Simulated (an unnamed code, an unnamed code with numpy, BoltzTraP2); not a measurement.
**What limits the mobility in KScTe2 (invented, CuAu-ordered zincblende type)**

Aim: how strongly do carriers in KScTe2 (invented, CuAu-ordered zincblende type) couple to the lattice, and what mobility can be expected? The cell was relaxed beforehand at this level; its volume lies 22.3 % under that of the starting entry.

Program: the unnamed code. Level of theory: DFT LDA, scalar-relativistic, plane waves, PAW. Results are calculated unless marked as measured.

Report form: the programs' logs are mostly left out.

## 1. Set-up

The structure is tetragonal, space group P-4m2 (No. 115). Conventional cell: a = 4.523 Å, b = 4.523 Å, c = 7.972 Å, α = 90.00°, β = 90.00°, γ = 90.00°. Nearest to K lie 4 Te at 3.33 Å. Sc has 4 Te at 2.74 Å nearest. Te has 2 Sc at 2.74 Å and 2 K at 3.33 Å nearest. Farther neighbours and most contacts between anions are not listed.

## 2. Tight relaxation

The runs that follow take small differences, which need a base closer to rest than an ordinary relaxation gives.

input.yaml

```yaml
crystal:
  lattice:
    - [4.5234738836, 0.0, 0.0]
    - [0.0, 4.5234738836, 0.0]
    - [0.0, 0.0, 7.9720052856]
  atoms:
    - { symbol: K, position: [0.0, 0.0, 0.0] }
    - { symbol: Sc, position: [0.5, 0.5, 0.5] }
    - { symbol: Te, position: [0.0, 0.5, 0.3057949497] }
    - { symbol: Te, position: [0.5, 0.0, 0.6942050503] }
kpoints:
  mp_grid: { grid: [6, 6, 4] }
hamiltonian:
  xc: lda
scf:
  occupations: { method: fixed }
output:
  forces: true
  stress: true
  eigenvalues: true
  write_density: true
  write_potential: true
  elf: true
  volumetric_format: npy
relax:
  adjacent_minimum: "off"
  f_tol: 0.001
  max_steps: 60
  cell: { stress_tol: 0.01 }
```

Launch:

```console
> dft run input.yaml --threads 2 --pin off --max-ram 5120MiB --backend cpu --events-out ev --progress --plain --runs-dir out
```

Elapsed: 26 s, on 2 threads of Arm Neoverse V2, shared host; peak memory 0.45 GiB; 52 s of CPU time.

Little changed from the start: no atom moved by 0.005 Å and no cell edge by 0.1 %.

This step gave:

```yaml
free_energy: -17243.5691 eV
pressure: 0.002670 GPa
energy_per_atom: -4310.8923 eV
volume_per_atom: 40.76 Å³
vbm_k: 0, 0, 0
cbm_k: -0.5, -0.5, 0
gap_on_the_ground_state_mesh: 1.758 eV
direct_gap_on_the_ground_state_mesh: 2.092 eV
```

## 3. Curvature at the band edges

The curvature is taken from levels at small steps around each extremum, in 13 directions and at two step lengths.

input.yaml

```yaml
crystal:
  lattice:
    - [4.5215102963, 0.0, 0.0]
    - [0.0, 4.5215102963, 0.0]
    - [0.0, 0.0, 7.9754461903]
  atoms:
    - { symbol: K, position: [0.0, 0.0, 0.0] }
    - { symbol: Sc, position: [0.5, 0.5, 0.5] }
    - { symbol: Te, position: [0.0, 0.5, 0.3057831796] }
    - { symbol: Te, position: [0.5, 0.0, 0.6942168204] }
kpoints:
  mp_grid: { grid: [6, 6, 4] }
hamiltonian:
  xc: lda
scf:
  occupations: { method: gaussian, width: 0.01 }
  n_extra_bands: 10
output:
  eigenvalues: true
  eigenstates:
    kpoints:
      - [-0.5, -0.5, 0.0]
      - [-0.494243034, -0.5, 0.0]
      - [-0.5, -0.494243034, 0.0]
      - [-0.5, -0.5, 0.010154653]
      - [-0.495929211, -0.495929211, 0.0]
      - [-0.495929211, -0.504070789, 0.0]
      - [-0.495929211, -0.5, 0.007180424]
      - [-0.495929211, -0.5, -0.007180424]
      [... 151 more points cut here ...]
checkpoint:
  read: start.run
  write: ck
  compress: false
  write_wavefunctions: false
  write_every: 100000
```

It took 37 s on 2 threads; peak memory 0.68 GiB.

Numbers from this step:

```yaml
gap: 1.758 eV
least_direct_gap_at_the_extrema: 2.092 eV
```

Principal masses from central differences at 0.008 and 0.03 1/Å; none where several bands meet, where no mass tensor could be fitted or where the gap at the point is too small for a parabola. Band extrema:

```csv
band,point,k1,k2,k3,valleys in the zone,degeneracy,E - E_VBM (eV),direct gap there (eV),m1 (m_e),m2 (m_e),m3 (m_e),DOS mass of one valley (m_e),conductivity mass (m_e),non-parabolicity (1/eV)
conduction,M,-0.5,-0.5,0,1,2,1.758,2.092,-,-,-,-,-,-
conduction,Z,0,0,-0.5,1,1,2.105,2.12,2.41,2.41,4.09,2.87,2.79,-
valence,Γ,0,0,0,1,2,0,2.151,-,-,-,-,-,-
```

The refined gap is 1.758 eV, within a few meV of the value on the ground-state mesh. Spin–orbit coupling is left out, and with these heavy atoms it can move the edges and change the masses.

## 4. Deformation potentials

Levels of different cells share no zero. Differences between bands need none; single edges are taken against the potential at the nuclei and a deep semicore band.

This step: DFT LDA, scalar-relativistic, plane waves, PAW (unnamed code with numpy post-processing).

This step gave:

```
modulus for uniform scaling (Voigt)     : 23.4 GPa
conduction volume potential             : 1.935 eV, from the deepest semicore band
valence volume potential                : 1.782 eV, from the deepest semicore band
longitudinal constants                  : 30, 30, 39.7 GPa, along x, y and z of the run's Cartesian frame, ions relaxed
effective acoustic potentials           : 2.07, 3.62 eV, electrons and holes, as the scattering model takes them: the volume part, with a shear part where a uniaxial potential or b and d were obtained; below cubic symmetry the r.m.s. over the strain directions that were run, each counted once
bulk modulus                            : 21.5 GPa
volume deformation potential of the gap : 0.153 eV, dE_gap/dlnV
pressure coefficient of the gap         : -39.5 meV/GPa
```

Central differences at +-0.005; hydro per unit volume strain; mean over a degenerate set; potential at the nuclei: smooth potential under a Gaussian of 0.2 Å, mean over atoms; neither reference gives absolute potentials. Deformation, by row:

```csv
strain,band,point,kx (Å⁻¹),ky (Å⁻¹),kz (Å⁻¹),"dE/d(strain), from the electrostatic potential at the nuclei (eV)",the same from the deepest semicore band (eV),lowest branch less the mean (eV),highest branch less the mean (eV)
hydro,conduction,M,-0.695,-0.695,0,1.36,1.935,0,0
hydro,conduction,Z,0,0,-0.394,0.76,1.336,-,-
hydro,valence,Γ,0,0,0,1.207,1.782,0,0
xx,conduction,M,-0.695,-0.695,0,0.863,1.716,-0.539,0.539
xx,conduction,Z,0,0,-0.394,0.485,1.338,-,-
xx,valence,Γ,0,0,0,-0.026,0.827,-3.531,3.531
zz,conduction,M,-0.695,-0.695,0,2.357,2.303,0,0
zz,conduction,Z,0,0,-0.394,1.37,1.316,-,-
zz,valence,Γ,0,0,0,3.66,3.606,0,0
```

One per cent more volume, by uniform scaling, moves the gap of 1.76 eV by +2 meV.

## 5. Linear response at Γ

Polar scattering is set by the two dielectric constants and the longitudinal optical modes, which linear response at the zone centre gives.

This step: DFT LDA, scalar-relativistic, plane waves, PAW (unnamed code).

input.yaml, the sections that differ from step 3:

```yaml
scf:
  occupations: { method: fixed }
output:
  eigenvalues: true
phonons:
  method: dfpt
  dielectric: true
  rigid_motions: translations
# crystal, kpoints, hamiltonian: as in step 3
# checkpoint: removed
```

Wall time 3.3 min (2 threads); peak memory 1.8 GiB; 6.4 min of CPU time.

Numbers from this step:

```yaml
point_group: -42m
```

ε∞:

```
5.36 0.00 0.00
0.00 5.36 0.00
0.00 0.00 3.97
```

ε₀ (ions relaxed, fixed cell):

```
8.69 0.00 0.00
0.00 8.69 0.00
0.00 0.00 5.44
```

Born charge (rows field, columns displacement) (e), principal values of the symmetric part by kind of site:

```csv
atom,atoms with these values,low,middle,high,mean
K1,1,0.89,0.89,1.69,1.15
Sc2,1,1.09,3.24,3.24,2.52
Te3,2,-3.36,-1.39,-0.76,-1.84
```

In full for Sc2:

```
3.24 0.00 0.00
0.00 3.24 0.00
0.00 0.00 1.09
```

Transverse modes. Lines of the infrared spectrum (strongest = 100):

```csv
position (cm⁻¹),label,"IR intensity ((D/A)^2/amu), degenerate modes summed, relative"
28,E,0.6
100,E,7.0
114,A1,0.0
146,B2,14
228,E,100
254,B2,6.2
```

No LO-TO term; unit eigenvectors of the mass-weighted matrix. Modes at Γ, with each element's share of the kinetic energy:

```csv
mode,frequency (cm⁻¹),symmetry,K %,Sc %,Te %
1,0.0,-,12,13,75
2,0.0,-,12,13,75
3,0.0,-,12,13,75
4,28.2,E,16,10,74
5,28.2,E,16,10,74
6,99.7,E,73,0,27
7,99.7,E,73,0,27
8,114.3,A1,0,0,100
9,145.6,B2,88,1,11
10,227.6,E,0,76,24
11,227.6,E,0,76,24
12,254.1,B2,0,86,14
```

Displacements in mode 4 (28.2 cm⁻¹), the largest set to 1:
```
K1  -1.00 -0.03  0.00
Sc2  0.76  0.02  0.00
Te3  0.86 -0.02  0.00
Te4 -0.82  0.02  0.00
```

Displacements in mode 7 (99.7 cm⁻¹), the largest set to 1:
```
K1   1.00  0.21  0.00
Sc2  0.01  0.00  0.00
Te3  0.03 -0.07  0.00
Te4 -0.34  0.01  0.00
```

The ions raise the dielectric constant from 4.90 to 7.61, as means over the axes. At Γ itself the modes leave out the LO-TO term; with it the longitudinal polar modes lie above their transverse partners.

## 6. Models fed with these numbers

The masses and dielectric data now enter closed formulas: Feynman's polaron for polar coupling.

This step: DFT LDA, scalar-relativistic, plane waves, PAW (unnamed code with numpy post-processing).

Isotropic Froehlich model, one effective LO mode; binding, v, w, mass and radius near 0 K, while the mobility takes v and w at 300 K. Polarons, by row:

```csv
carrier,Froehlich alpha,alpha hw (meV),Feynman binding energy (meV),v,w,model mass v²/w² (band masses),radius (Å),Hellwarth mobility at 300 K (cm²/Vs)
electron,3.2,84.9,89.4,3.42,2.47,1.93,8.33,2.77
hole,4.62,123,133,3.86,2.17,3.16,4.55,1.16
```

Polar modes alone. Electron mobility, Hellwarth polaron against temperature:

```csv
temperature (K),"electron mobility, Hellwarth polaron (cm²/Vs)"
100,11.7
150,5.44
200,3.83
300,2.77
400,2.35
500,2.12
700,1.85
```

Polar modes alone. Hole mobility, Hellwarth polaron against temperature:

```csv
temperature (K),"hole mobility, Hellwarth polaron (cm²/Vs)"
100,4.62
150,2.12
200,1.52
300,1.16
400,1.03
500,0.964
700,0.883
```

Formulas: α = (e²/4πε₀ħ)(1/ε∞ − 1/ε₀)√(m/2ħω) with the density-of-states mass of one valley; Feynman's variational v and w at temperature (Ōsaka), with Hellwarth's mobility on the conductivity mass; acoustic rate ∝ D² kT g(E)/C; Brooks–Herring impurities; elastic rates added at each energy, and the polar term solved with its in-scattering on Rode's ladder of energies E ± ħω; hydrogenic level 13.6 eV · m/ε₀² on the conductivity mass.

The models took:

| Quantity | Value |
| --- | --- |
| masses from | DFT LDA, scalar-relativistic, plane waves, PAW  |
| coupling from | DFT LDA, scalar-relativistic, plane waves, PAW  |
| ε∞ | 4.896  |
| ε static | 7.606  |
| LO energy | 26.54 meV, effective (Hellwarth-Biaggio B) |
| longitudinal modulus | 33.2 GPa |
| potential reference | deepest semicore band  |
| electron DOS mass | 3.77 m_e, one valley and band |
| electron conductivity mass | 2.26 m_e |
| electron valleys or bands | 2  |
| hole DOS mass | 7.87 m_e, one valley and band |
| hole conductivity mass | 2.61 m_e |
| hole valleys or bands | 2  |

## 7. Outcome

| Item | Value |
| --- | --- |
| electron polaron | α = 3.2, binding 89.4 meV, Hellwarth mobility (polar modes) 2.77 cm²/Vs at 300 K |
| hole polaron | α = 4.62, binding 133 meV, Hellwarth mobility (polar modes) 1.16 cm²/Vs at 300 K |

Both carriers couple with intermediate strength. No relaxation-time mobility is given for the electron: its polar coupling is too strong for a scattering picture. No relaxation-time mobility is given for the hole: its polar coupling is too strong for a scattering picture. The continuum model cannot tell whether a carrier traps itself on a few atoms, as holes do in many halides and oxides. The polaron radius of the hole lies under the size of the cell, where the continuum picture fails. The pressure coefficient in the table follows from the strain along each axis, since pressure strains this cell unevenly. These are closed-form models on parabolic, isotropic bands, good for trends. They leave out intervalley, optical deformation and piezoelectric scattering, so where polar coupling is weak the mobilities can be several times too high, for holes up to ten times. Semilocal functionals usually give gaps that are too small, and light masses that are too light along with them. Spin–orbit coupling is left out, which can shift and split bands of the heavier elements. The structure was built on a prototype and is not known to exist; its stability against other structures was not tested. Below cubic symmetry pressure strains the axes unequally, so the pressure coefficient is built from the potentials along the axes and differs from −a/B.

[Launcher and loader lines and one remark on files are left out of these logs.]

[Logs are printed without paths, hosts, clocks, repeated set-up lines and the standing remarks that a program may print on its own settings, such as how far it seeks lower states.]

[Hosts, paths, dates, database ids (printed as entryN), source tags and the programs' standing remarks are cut or masked in the printed files.]
